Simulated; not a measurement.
# The 1T-SnSSe bilayer (AA) under a gate, part 2 of 3

Aim: charge, voltage and capacitance of the 1T-SnSSe bilayer (AA) in a field-effect set-up.

Plane-wave DFT, PBE-D3(BJ), built-in PAW.

So far. Step 2 (Relaxation): The lattice constant a goes from 3.785 to 3.750 Å.

## Step 3: Gated layer, added electrons 0, start network

The slab is cut off from its images along the normal. A charged sheet stands for each gate, the layer takes the opposite charge, and a barrier ahead of the sheet keeps electrons from leaking to it. The uncharged case sets the zero; a dense mesh is needed because few carriers fill a small part of the zone.

The cell differs from the one that the last finished run ended in (c 45.246 → 46.088 Å).

input.yaml reads:

```yaml
crystal:
  lattice:
    - [3.7496641591, 0.0, 0.0]
    - [-1.8748320796, 3.2473044175, 0.0]
    - [0.0, 0.0, 46.0877025793]
  atoms:
    - { symbol: Se, position: [0.6666666667, 0.3333333333, 0.4024934844] }
    - { symbol: Sn, position: [0.0, 0.0, 0.4376013579] }
    - { symbol: S, position: [0.3333333333, 0.6666666667, 0.4693147575] }
    - { symbol: Se, position: [0.6666666667, 0.3333333333, 0.5307222589] }
    - { symbol: Sn, position: [0.0, 0.0, 0.5657978072] }
    - { symbol: S, position: [0.3333333333, 0.6666666667, 0.5975065156] }
  periodic: [true, true, false]
  symmetry: { detect: true }
kpoints:
  mp_grid: { grid: [42, 42, 1] }
  band_path:
    path: [[0, 0, 0], [0.5, 0, 0], [0.33333333, 0.33333333, 0], [0, 0, 0]]
    npoints: 16
hamiltonian:
  xc: pbe
  dispersion: d3bj
scf:
  occupations: { method: fermi_dirac, width: 0.02585 }
  convergence: { dr2_threshold: 1.0e-10 }
output:
  forces: true
  eigenvalues: true
  dos: { projected: true, e_range: [-3, 3], de: 0.01 }
  write_potential: true
  write_density: true
  volumetric_format: npy
  elf: true
external_charges:
  - { charge: 0, barrier: 10, axis: 3, height: 31.038, sigma: 0.25 }
```

Started as:

```
dft run input.yaml --threads 4 --pin off --max-ram 16384MiB --backend cpu --events-out ev --progress --plain --runs-dir out
```

Numbers of over 12 decimals in the logs are rounded to 6 here.

The program printed:

```text
[...]
Crystal: 6 atoms, lattice volume = 561.178 Å³
Basis set: ecut = 420 eV, 11039 PW (Γ), exchange–correlation on 54×54×640 points (8 copies of the dense FFT grid, shifted against one another)
Bands: 44, of which v1, the nominal top of the filled ones, is band 36 counted from 1 (35 counted from 0)
Symmetry: 6 space group operations
[...]
k-points: 169 of 1764 (time reversal used)
[...]
SCF iter   1: F=—  HF=-24794.475605 eV  |F-HF|=—  |Δ(HF+E_count)|=         —  Δρ=1.21e-3  dr2=6.85e-2  ethr=1.77e-3  ⟨swp⟩=17.5  Hψ=53354  notcnv=0  defer=56
[...]
SCF iter  13: F=-24794.469585 eV  HF=-24794.469585 eV  |F-HF|=6.08e-10  |Δ(HF+E_count)|=  1.38e-10  Δρ=5.72e-8  dr2=5.32e-11  ethr=1.00e-12  ⟨swp⟩=8.7  Hψ=45504  notcnv=0
SCF 1 converged in 13 iterations: F = -24794.469585 eV  dr2 = 5.32e-11
[...]
NSCF: frozen V_eff on 49 k-points
WARN: The output density's exchange-correlation potential varies sharply where the density is thin. Do not read a vacuum level from v_tot or v_xc, or from such a field of the output density. On a cell that repeats whose density bears no net charge and no dipole along the vacuum's axis use v_es (v_loc + v_h of the components); under efield.dipole_correction with no amplitude use v_es + v_field, which holds any externa [...]
SCF converged after 13 iterations
Free energy (F): -24794.469585 eV
[...]
Internal energy: -24794.469585 eV  (E = F + TS)
E sigma→0 (E₀):  -24794.469585 eV
Fermi energy:    -5.679523 eV
[...]
--- Forces (eV/Å), atoms and charges each counted from 1 ---
  atom   1  Se     0.00000000     0.00000000     0.00113293
  atom   2  Sn    -0.00000000     0.00000000    -0.00052300
  atom   3  S      0.00000000     0.00000000    -0.00168857
  atom   4  Se     0.00000000     0.00000000     0.00185969
  atom   5  Sn     0.00000000     0.00000000    -0.00099363
  atom   6  S      0.00000000     0.00000000    -0.00444775
  external charge   1     0.00000000     0.00000000     0.00466201
  max |Σ_I F_I| component, the external charges' with the atoms': 1.67e-6 eV/Å
--- Band table (eV; the first three rows and the last of 169) ---
  k-point 0: bands = [... 32 lower, -6.2606, -6.2606, -6.1009, -6.1009, -4.6745, -3.8840, -2.9543, -2.6945, ... 4 higher]
  k-point 1: bands = [... 32 lower, -6.3066, -6.2620, -6.1391, -6.1007, -4.6280, -3.8672, -2.9105, -2.6550, ... 4 higher]
  k-point 2: bands = [... 32 lower, -6.4296, -6.2667, -6.2424, -6.1009, -4.5048, -3.8238, -2.7893, -2.5451, ... 4 higher]
  k-point 168: bands = [... 32 lower, -7.5729, -7.4096, -6.8487, -6.7222, -4.5294, -3.8645, -1.1266, -1.0223, ... 4 higher]
```

Wall time 3.9 min (4 threads of Arm Neoverse V1, shared host); peak memory 2.9 GiB; 16 min of CPU time.

Numbers from this step:

| Quantity | Value |
| --- | --- |
| gap along the path | 0.8058 eV |
| smallest direct gap along the path | 1.182 eV |
| gap, the smaller of path and mesh | 0.8058 eV |
| potential beyond the upper barrier and gate, less the barrier, from the Fermi level | 5.932 eV |

Running mean over a fixed 2.7 Å (it still follows the layers) of the planar mean; beyond a gate it holds the 10 eV model barrier. The electron's electrostatic potential energy less the Fermi level by z:

z (Å), electron's electrostatic potential energy less the Fermi level (eV) and a bar from the least value:
```
        4        5.4 ##############
        6        5.4 ##############
        8        5.4 ##############
       10        5.4 ##############
       12        5.4 ##############
       14        5.4 ##############
       16        5.3 ##############
       18        0.2 ######
       20       -3.8 
       22       -1.1 ####
       24       -0.1 ######
       26       -3.7 
       28       -0.3 #####
       30        7.0 ################
       32       14.4 ############################
       34       15.9 ##############################
       36       15.9 ##############################
       38       15.9 ##############################
       40       15.9 ##############################
       42       15.9 ##############################
```

The density of states has structure finer than the step of the table below, so its rows give means over 0.1 eV, whole bins alone (the curve runs from -3 to 2.38 eV). Peaks (eV: height): -2.61: 11.0, -1.56: 15.0, -1.23: 12.5, -1.05: 14.0, -1.00: 14.8, -0.67: 7.67, 1.77: 7.12.

Density of states against energy, zero at the Fermi level of the run, which the smearing sets inside the gap; means over each step:

```tsv
energy (eV)	density of states (states/eV a cell)
-2.9	4.49
-2.8	4.47
-2.7	4.26
-2.6	6.42
-2.5	3.49
-2.4	3.02
-2.3	2.84
-2.2	2.99
-2.1	3.83
-2.0	4.38
-1.9	3.78
-1.8	3.19
-1.7	6.07
-1.6	10.9
-1.5	5.33
-1.4	2.67
-1.3	2.83
-1.2	9.58
-1.1	8.36
-1.0	11.1
-0.9	6.60
-0.8	5.45
-0.7	5.98
-0.6	3.12
-0.5	1.59
-0.4	0.664
-0.3	0
-0.2	0
-0.1	0
0.0	0
0.1	0
0.2	0
0.3	0
0.4	0.391
0.5	0.701
0.6	0.757
0.7	1.18
0.8	1.63
0.9	1.76
1.0	1.96
1.1	2.38
1.2	4.30
1.3	3.12
1.4	2.79
1.5	2.79
1.6	3.09
1.7	4.26
1.8	4.06
1.9	1.77
2.0	2.90
2.1	0
```

Projected DOS per atom over height of the atomic layer and energy from the Fermi level. Layers: Se Sn S Se Sn S from below.

Ten even steps from '_' (0.00 states/eV) to '@' (2.97 states/eV), each cell a mean:
```
____________
______......
......::::::
............
::::........
............
__..________
____________
____________
____________
____________
______::____
==__::++__::
++__--@@__**
##__++##__++
--__::..__::
%%__**--__++
--__--..__--
::__::..__::
..__::..__::
::..::::..==
....--::::--
```
Columns: height of the atomic layer (Å) from 18.6 to 27.5 (not evenly spaced); rows upwards: energy from the Fermi level (eV) from -2.98 to 2.37.

The electronic bands at the labelled points (eV, zero at the Fermi level of the run, which the smearing sets inside the gap):

```tsv
point	band 33	band 34	band 35	band 36	band 37	band 38	band 39	band 40
Γ	-0.58	-0.58	-0.42	-0.42	1.00	1.80	2.73	2.98
halfway	-1.69	-0.91	-0.83	-0.57	1.27	1.71	3.66	4.08
M	-1.56	-1.22	-1.10	-0.80	0.38	0.70	3.58	3.87
halfway	-1.72	-1.61	-1.23	-1.01	1.12	1.34	4.45	4.67
K	-1.89	-1.73	-1.17	-1.04	1.15	1.81	4.55	4.66
halfway	-1.66	-1.55	-1.08	-0.72	1.69	1.88	4.32	4.50
Γ	-0.58	-0.58	-0.42	-0.42	1.00	1.80	2.73	2.98
```

Electrostatic potential energy in the ca plane at fractional y = 0.000, with atoms of Sn within 0.2 Å of it. With pseudopotentials it is smooth inside the atoms' cores, unlike the true potential.

Ten even steps from '0' (-23 eV) to '9' (0 eV), each cell a mean:
```
99999999999999998406991278999999860499316899
99999999999999998620210578999999873022047899
99999999999999988763225788999998876422468899
99999999999999877777777778899987777777777889
99999999999999766788888777899986667888877789
99999999999999866778788777899987677888877789
99999999999999887775556788999998777655678899
99999999999999988740002688999999875100157899
99999999999999998503760378999999861277126899
99999999999999997408992268999999850699506899
```
Columns run along c (16.0 Å, from fractional 0.28 to 0.63 of the cell; values clipped at the 3rd and 97th percentile), rows up along a (3.7 Å). Atoms in or near the plane, at fractional coordinates: Sn at (0.44, 0.00), Sn at (0.57, 0.00).

Valence density in the ca plane at fractional y = 0.000, with atoms of Sn within 0.2 Å of it. It is the smooth field of the valence electrons, not physical close to the nuclei.

Ten steps, logarithmic in the rise over the least value, from '0' (0 e/Å³) to '9' (14 e/Å³), each cell a mean:
```
00000000000000001247985210000000113799631000
00000000000000011235653210000000112466421100
00000000000000111222322211100011122233221110
00000000000001122221112222100012222111122210
00000000000001122221111222110112222111122211
00000000000001122221111222110112222111122211
00000000000000112222222221100011222222222110
00000000000000011223443211000001112344321100
00000000000000001246874210000000113677531000
00000000000000001258996310000000114799731000
```
Columns run along c (16.0 Å, from fractional 0.28 to 0.63 of the cell), rows up along a (3.7 Å). Atoms in or near the plane, at fractional coordinates: Sn at (0.44, 0.00), Sn at (0.57, 0.00).

ELF in the ca plane at fractional y = 0.000, with atoms of Sn within 0.2 Å of it. It is the smooth field of the valence electrons, not physical close to the nuclei.

Values, 6 rows by 16 columns, each cell a mean:
```
0.00 0.00 0.00 0.00 0.02 0.10 0.25 0.09 0.23 0.08 0.02 0.11 0.25 0.09 0.23 0.07
0.00 0.00 0.00 0.02 0.19 0.47 0.44 0.25 0.41 0.34 0.09 0.46 0.42 0.25 0.43 0.39
0.00 0.00 0.00 0.05 0.44 0.71 0.57 0.20 0.59 0.61 0.18 0.69 0.54 0.20 0.62 0.69
0.00 0.00 0.00 0.04 0.39 0.68 0.56 0.22 0.56 0.56 0.16 0.66 0.53 0.23 0.59 0.64
0.00 0.00 0.00 0.01 0.11 0.32 0.36 0.23 0.33 0.23 0.06 0.32 0.35 0.23 0.34 0.25
0.00 0.00 0.00 0.00 0.01 0.07 0.23 0.03 0.21 0.05 0.01 0.08 0.22 0.03 0.22 0.05
```
Columns run along c (16.0 Å, from fractional 0.28 to 0.63 of the cell), rows up along a (3.7 Å). Atoms in or near the plane, at fractional coordinates: Sn at (0.44, 0.00), Sn at (0.57, 0.00).

The gap, the smaller of path and mesh, is 0.806 eV.

## Step 4: Gated layer, added electrons 1×10¹³ per cm²

input.yaml, as its differences from that of step 3:

```diff
@@ -14,2 +14,3 @@
   symmetry: { detect: true }
+total_charge: -0.012176
 kpoints:
@@ -28,3 +29,2 @@
   eigenvalues: true
-  dos: { projected: true, e_range: [-3, 3], de: 0.01 }
   write_potential: true
@@ -32,4 +32,4 @@
   volumetric_format: npy
-  elf: true
 external_charges:
   - { charge: 0, barrier: 10, axis: 3, height: 31.038, sigma: 0.25 }
+  - { charge: 0.012176, axis: 3, height: 32.538, sigma: 0.5 }
```

The program printed:

```text
[...]
Crystal: 6 atoms, lattice volume = 561.178 Å³
Basis set: ecut = 420 eV, 11039 PW (Γ), exchange–correlation on 54×54×640 points (8 copies of the dense FFT grid, shifted against one another)
Bands: 44, of which v1, the nominal top of the filled ones, is band 36 counted from 1 (35 counted from 0)
Symmetry: 6 space group operations
[...]
k-points: 169 of 1764 (time reversal used)
[...]
SCF iter   1: F=—  HF=-24795.306343 eV  |F-HF|=—  |Δ(HF+E_count)|=         —  Δρ=1.87e-2  dr2=2.90e0  ethr=3.10e-3  ⟨swp⟩=17.3  Hψ=51018  notcnv=0
[...]
SCF iter  14: F=-24794.532904 eV  HF=-24794.532904 eV  |F-HF|=2.95e-10  |Δ(HF+E_count)|=  4.77e-10  Δρ=5.56e-8  dr2=1.56e-11  ethr=1.00e-12  ⟨swp⟩=9.0  Hψ=46029  notcnv=0
SCF 1 converged in 14 iterations: F = -24794.532904 eV  dr2 = 1.56e-11
[...]
SCF converged after 14 iterations
Free energy (F): -24794.532904 eV
[...]
Internal energy: -24794.532164 eV  (E = F + TS)
E sigma→0 (E₀):  -24794.532534 eV
Entropy (-TS):   -0.000740 eV (-0.123 meV/atom)
Fermi energy:    -4.907738 eV
[...]
--- Forces (eV/Å), atoms and charges each counted from 1 ---
  atom   1  Se    -0.00000000     0.00000000     0.00244317
  atom   2  Sn    -0.00000000    -0.00000000    -0.01443545
  atom   3  S      0.00000000     0.00000000     0.00909084
  atom   4  Se     0.00000000     0.00000000     0.01871604
  atom   5  Sn     0.00000000     0.00000000    -0.04742035
  atom   6  S      0.00000000    -0.00000000     0.02747175
  external charge   1     0.00000000     0.00000000     0.00523646
  external charge   2     0.00000000     0.00000000    -0.00110134
  max |Σ_I F_I| component, the external charges' with the atoms': 1.12e-6 eV/Å
--- Band table (eV; the first three rows and the last of 169) ---
  k-point 0: bands = [... 32 lower, -5.8528, -5.8528, -5.7600, -5.7600, -4.3015, -3.5341, -2.5451, -2.3639, ... 4 higher]
  k-point 1: bands = [... 32 lower, -5.8998, -5.8545, -5.7972, -5.7598, -4.2546, -3.5172, -2.5013, -2.3246, ... 4 higher]
  k-point 2: bands = [... 32 lower, -6.0236, -5.8994, -5.8600, -5.7598, -4.1304, -3.4741, -2.3801, -2.2150, ... 4 higher]
  k-point 168: bands = [... 32 lower, -7.2012, -7.0342, -6.5018, -6.3594, -4.1534, -3.5095, -0.7466, -0.6597, ... 4 higher]
```

It took 3.8 min on 4 threads; peak memory 2.9 GiB.

Numbers from this step:

* energy at zero smearing: -24794.5325 eV
* potential beyond the upper barrier and gate, less the barrier, from the Fermi level: 4.748 eV

The electronic bands at the labelled points (eV, zero at the Fermi level):

```tsv
point	band 33	band 34	band 35	band 36	band 37	band 38	band 39	band 40
Γ	-0.95	-0.95	-0.85	-0.85	0.61	1.37	2.36	2.54
halfway	-2.10	-1.33	-1.20	-1.00	0.88	1.29	3.27	3.65
M	-1.95	-1.64	-1.48	-1.22	0.00	0.27	3.19	3.43
halfway	-2.11	-2.01	-1.65	-1.43	0.74	0.91	4.06	4.27
K	-2.29	-2.13	-1.59	-1.45	0.75	1.40	4.16	4.25
halfway	-2.03	-1.95	-1.51	-1.13	1.33	1.44	3.95	4.09
Γ	-0.95	-0.95	-0.85	-0.85	0.61	1.37	2.36	2.54
```

Against the uncharged case this takes +1.18 V.

## Step 5: Gated layer, added electrons 3×10¹³ per cm²

input.yaml, as its differences from that of step 4:

```diff
@@ -14,3 +14,3 @@
   symmetry: { detect: true }
-total_charge: -0.012176
+total_charge: -0.036529
 kpoints:
@@ -34,2 +34,2 @@
   - { charge: 0, barrier: 10, axis: 3, height: 31.038, sigma: 0.25 }
-  - { charge: 0.012176, axis: 3, height: 32.538, sigma: 0.5 }
+  - { charge: 0.036529, axis: 3, height: 32.538, sigma: 0.5 }
```

The program printed:

```text
[...]
Crystal: 6 atoms, lattice volume = 561.178 Å³
Basis set: ecut = 420 eV, 11039 PW (Γ), exchange–correlation on 54×54×640 points (8 copies of the dense FFT grid, shifted against one another)
Bands: 44, of which v1, the nominal top of the filled ones, is band 36 counted from 1 (35 counted from 0)
Symmetry: 6 space group operations
[...]
k-points: 169 of 1764 (time reversal used)
[...]
--- Band table (eV; the first three rows and the last of 169) ---
  k-point 0: bands = [... 32 lower, -5.0960, -5.0960, -5.0353, -5.0353, -3.5749, -2.8247, -1.7617, -1.6798, ... 4 higher]
  k-point 1: bands = [... 32 lower, -5.1417, -5.0978, -5.0738, -5.0354, -3.5278, -2.8075, -1.7178, -1.6408, ... 4 higher]
  k-point 2: bands = [... 32 lower, -5.2595, -5.1815, -5.1037, -5.0360, -3.4028, -2.7635, -1.5970, -1.5316, ... 4 higher]
  k-point 168: bands = [... 32 lower, -6.4778, -6.3016, -5.7949, -5.6298, -3.4218, -2.7901, -0.0084, 0.0512, ... 4 higher]
[key lines of the parts left out:]
SCF converged after 13 iterations
Free energy (F): -24794.631604 eV
Fermi energy:    -4.119274 eV
```

It took 3.4 min on 4 threads; peak memory 2.9 GiB.

The electronic bands at the labelled points (eV, zero at the Fermi level):

```tsv
point	band 33	band 34	band 35	band 36	band 37	band 38	band 39	band 40
Γ	-0.98	-0.98	-0.92	-0.92	0.54	1.29	2.36	2.44
halfway	-2.18	-1.40	-1.25	-1.06	0.83	1.22	3.23	3.56
M	-2.01	-1.72	-1.53	-1.29	-0.05	0.19	3.15	3.35
halfway	-2.17	-2.07	-1.72	-1.50	0.70	0.82	3.99	4.21
K	-2.36	-2.18	-1.68	-1.51	0.70	1.33	4.11	4.17
halfway	-2.05	-2.00	-1.60	-1.19	1.32	1.32	3.91	3.99
Γ	-0.98	-0.98	-0.92	-0.92	0.54	1.29	2.36	2.44
```

Against the uncharged case this takes +2.76 V.

## Step 6: Gated layer, added electrons 6×10¹³ per cm²

input.yaml, as its differences from that of step 5:

```diff
@@ -14,3 +14,3 @@
   symmetry: { detect: true }
-total_charge: -0.036529
+total_charge: -0.073058
 kpoints:
@@ -34,2 +34,2 @@
   - { charge: 0, barrier: 10, axis: 3, height: 31.038, sigma: 0.25 }
-  - { charge: 0.036529, axis: 3, height: 32.538, sigma: 0.5 }
+  - { charge: 0.073058, axis: 3, height: 32.538, sigma: 0.5 }
```

The program printed:

```text
[...]
Crystal: 6 atoms, lattice volume = 561.178 Å³
Basis set: ecut = 420 eV, 11039 PW (Γ), exchange–correlation on 54×54×640 points (8 copies of the dense FFT grid, shifted against one another)
Bands: 44, of which v1, the nominal top of the filled ones, is band 36 counted from 1 (35 counted from 0)
Symmetry: 6 space group operations
[...]
k-points: 169 of 1764 (time reversal used)
[...]
--- Band table (eV; the first three rows and the last of 169) ---
  k-point 0: bands = [... 32 lower, -4.0227, -4.0227, -3.9234, -3.9234, -2.5132, -1.7624, -0.6416, -0.6307, ... 4 higher]
  k-point 1: bands = [... 32 lower, -4.0653, -4.0243, -3.9650, -3.9240, -2.4660, -1.7444, -0.5975, -0.5921, ... 4 higher]
  k-point 2: bands = [... 32 lower, -4.1747, -4.0810, -4.0298, -3.9263, -2.3409, -1.6982, -0.4885, -0.4719, ... 4 higher]
  k-point 168: bands = [... 32 lower, -5.4195, -5.2265, -4.7319, -4.5461, -2.3503, -1.7155, 1.0667, 1.0962, ... 4 higher]
[key lines of the parts left out:]
SCF converged after 12 iterations
Free energy (F): -24794.714542 eV
Fermi energy:    -2.995722 eV
```

It took 3.3 min on 4 threads; peak memory 2.9 GiB; 13 min of CPU time.

Electronic bands along the path, in eV, zero at the Fermi level:

```tsv
point	band 33	band 34	band 35	band 36	band 37	band 38	band 39	band 40
Γ	-1.03	-1.03	-0.93	-0.93	0.48	1.23	2.35	2.37
halfway	-2.24	-1.45	-1.29	-1.09	0.78	1.17	3.16	3.49
M	-2.07	-1.77	-1.58	-1.32	-0.11	0.15	3.10	3.30
halfway	-2.22	-2.12	-1.77	-1.55	0.64	0.78	3.92	4.17
K	-2.42	-2.23	-1.74	-1.55	0.65	1.28	4.06	4.09
halfway	-2.07	-2.04	-1.68	-1.22	1.23	1.32	3.82	3.91
Γ	-1.03	-1.03	-0.93	-0.93	0.48	1.23	2.35	2.37
```

Against the uncharged case this takes +5.01 V.

## Step 7: Gated layer, added electrons 10×10¹³ per cm²

input.yaml, as its differences from that of step 6:

```diff
@@ -14,3 +14,3 @@
   symmetry: { detect: true }
-total_charge: -0.073058
+total_charge: -0.121763
 kpoints:
@@ -34,2 +34,2 @@
   - { charge: 0, barrier: 10, axis: 3, height: 31.038, sigma: 0.25 }
-  - { charge: 0.073058, axis: 3, height: 32.538, sigma: 0.5 }
+  - { charge: 0.121763, axis: 3, height: 32.538, sigma: 0.5 }
```

The program printed:

```text
[...]
Crystal: 6 atoms, lattice volume = 561.178 Å³
Basis set: ecut = 420 eV, 11039 PW (Γ), exchange–correlation on 54×54×640 points (8 copies of the dense FFT grid, shifted against one another)
Bands: 44, of which v1, the nominal top of the filled ones, is band 36 counted from 1 (35 counted from 0)
Symmetry: 6 space group operations
[...]
k-points: 169 of 1764 (time reversal used)
[...]
--- Band table (eV; the first three rows and the last of 169) ---
  k-point 0: bands = [... 32 lower, -2.6168, -2.6168, -2.4879, -2.4879, -1.1426, -0.3761, 0.7565, 0.7948, ... 4 higher]
  k-point 1: bands = [... 32 lower, -2.6587, -2.6187, -2.5306, -2.4888, -1.0956, -0.3570, 0.7950, 0.8387, ... 4 higher]
  k-point 2: bands = [... 32 lower, -2.7658, -2.6496, -2.6248, -2.4916, -0.9707, -0.3076, 0.9009, 0.9612, ... 4 higher]
  k-point 168: bands = [... 32 lower, -4.0466, -3.8287, -3.3388, -3.1351, -0.9593, -0.3130, 2.4463, 2.4533, ... 4 higher]
[key lines of the parts left out:]
SCF converged after 13 iterations
Free energy (F): -24794.708723 eV
Fermi energy:    -1.545260 eV
```

The job ended after 3.5 min (4 threads; peak memory 2.9 GiB).

Running mean over a fixed 2.7 Å (it still follows the layers) of the planar mean; beyond a gate it holds the 10 eV model barrier. The electron's electrostatic potential energy less the Fermi level by z:

```tsv
z (Å)	electron's electrostatic potential energy less the Fermi level (eV)
4	5.05
5	5.05
6	5.05
7	5.05
8	5.05
9	5.05
10	5.05
11	5.05
12	5.05
13	5.05
14	5.05
15	5.05
16	4.90
17	3.09
18	-0.137
19	-2.86
20	-4.14
21	-3.88
22	-1.53
23	0.299
24	-0.686
25	-3.11
26	-4.35
27	-3.84
28	-1.44
29	1.69
30	3.64
31	5.69
32	7.81
33	8.39
34	8.07
35	8.04
36	8.04
37	8.04
38	8.04
39	8.04
40	8.04
41	8.04
42	8.04
```

Against the uncharged case this takes +7.89 V.

[end of part 2 of 3]

[Logs are printed without paths, hosts, clocks, repeated set-up lines and the standing remarks that a program may print on its own settings, such as how far it seeks lower states.]

[Hosts, paths, dates, database ids (printed as entryN), source tags and the programs' standing remarks are cut or masked in the printed files.]

[Maps of the electrostatic potential energy from the program leave out the sawtooth potential of an applied field or a dipole correction, so their vacuum need not be flat; planar profiles and work functions include it.]
